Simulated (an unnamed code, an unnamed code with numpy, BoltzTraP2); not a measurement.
## NaCuH2 (invented, alpha-NaFeO2 type): Seebeck coefficient, 600 K against p-type doping, fitted and tested on a withheld row

System: NaCuH2 (invented, alpha-NaFeO2 type), 1 Na, 1 Cu and 2 H in the cell, space group R-3m. Cell as run: a = 5.352, b = 5.352, c = 5.352 Å, angles 32.5, 32.5, 32.5°, 4 atoms. From the study “Carriers in NaCuH2 (invented, alpha-NaFeO2 type)”.

Method: DFT PBE, scalar-relativistic, plane waves, PAW (unnamed code). Settings shared by all rows: cutoff 420 eV. A second conduction valley lies only 0.015 eV higher, about kT at 300 K or less and within the error of the functional, so it shares the electrons and the place of the minimum is not settled. Semilocal functionals usually give gaps that are too small, and light masses that are too light along with them. The structure was built on a prototype and is not known to exist; its stability against other structures was not tested.

Boltzmann transport in rigid bands with a constant relaxation time, without phonon drag. Mean of the diagonal.

Computed values, one withheld:

| p-type doping (cm⁻³) | Seebeck coefficient, 600 K (μV/K) |
| --- | --- |
| 1.000e17 | 962.5 |
| 1.000e18 | ? |
| 3.000e18 | 679.3 |
| 1.000e19 | 575.6 |
| 3.000e19 | 481.3 |
| 1.000e20 | 378.9 |
| 3.000e20 | 287.7 |
| 1.000e21 | 194.3 |

Fit the rows given and predict the Seebeck coefficient, 600 K at p-type doping = 1.000e18 cm⁻³.

**Law.** For a non-degenerate semiconductor the Seebeck coefficient moves by (k/e) ln 10 = 198 μV/K for each decade of carriers, a straight line in log10 n. Only rows with |S| over 200 μV/K (a picked bound, near the onset of degeneracy) and past any maximum of |S| are used. In symbols, S = c0 + c1 log10 n, with Seebeck coefficient, 600 K in μV/K.

**Fit.** Least squares on 6 rows: the means are 19.0718 for log10 n and 560.883 for the value; the sums about the means are Sxx = 7.65163 and Sxy = -1488.6. So c1 = Sxy/Sxx = -194.547 and c0 = 560.883 − c1 × 19.0718 = 4271.25.

```csv
p-type doping (cm⁻³),log10 n,computed,fit,computed − fit
1.000e17,17,962.5,963.95,-1.45
3.000e18,18.477,679.3,676.61,2.69
1.000e19,19,575.6,574.86,0.74
3.000e19,19.477,481.3,482.06,-0.76
1.000e20,20,378.9,380.31,-1.41
3.000e20,20.477,287.7,287.51,0.19
```

The slope is -195 μV/K a decade, 98 % of the non-degenerate 198.

**Prediction.** At p-type doping = 1.000e18 cm⁻³, log10 n = 18, so the law predicts 769.40 μV/K. The computed value is 773.8 μV/K, 4.40 above the prediction (0.6 % of it). The row lies between fitted rows, so this is an interpolation. The miss is 3 times the rms residual of the fit, 1.44.

Measured cost of this study's runs, whether or not they are used above (unnamed code, PBE, NaCuH2, 4 atoms, cutoff 420 eV), all on 2 threads of Arm Neoverse V2, shared host:

| run | k-mesh | dense mesh | runs | wall time |
| --- | --- | --- | --- | --- |
| SCF | 6×6×6 | – | 1 | 0.72 s |
| cell relaxation | 9×9×9 | – | 1 | 8.7 s |
| cell relaxation | 12×12×12 | – | 2 | 11 to 12 s each |
| SCF, dense-mesh levels and bands, from a saved state | 12×12×12 | 18×18×18 | 1 | 10 s |
| SCF and states at listed k-points, from a saved state | 12×12×12 | – | 3 | 4.2 to 6 s each |

[Launcher and loader lines and one remark on files are left out of these logs.]

[Logs are printed without paths, hosts, clocks, repeated set-up lines and the standing remarks that a program may print on its own settings, such as how far it seeks lower states.]

[Hosts, paths, dates, database ids (printed as entryN), source tags and the programs' standing remarks are cut or masked in the printed files.]
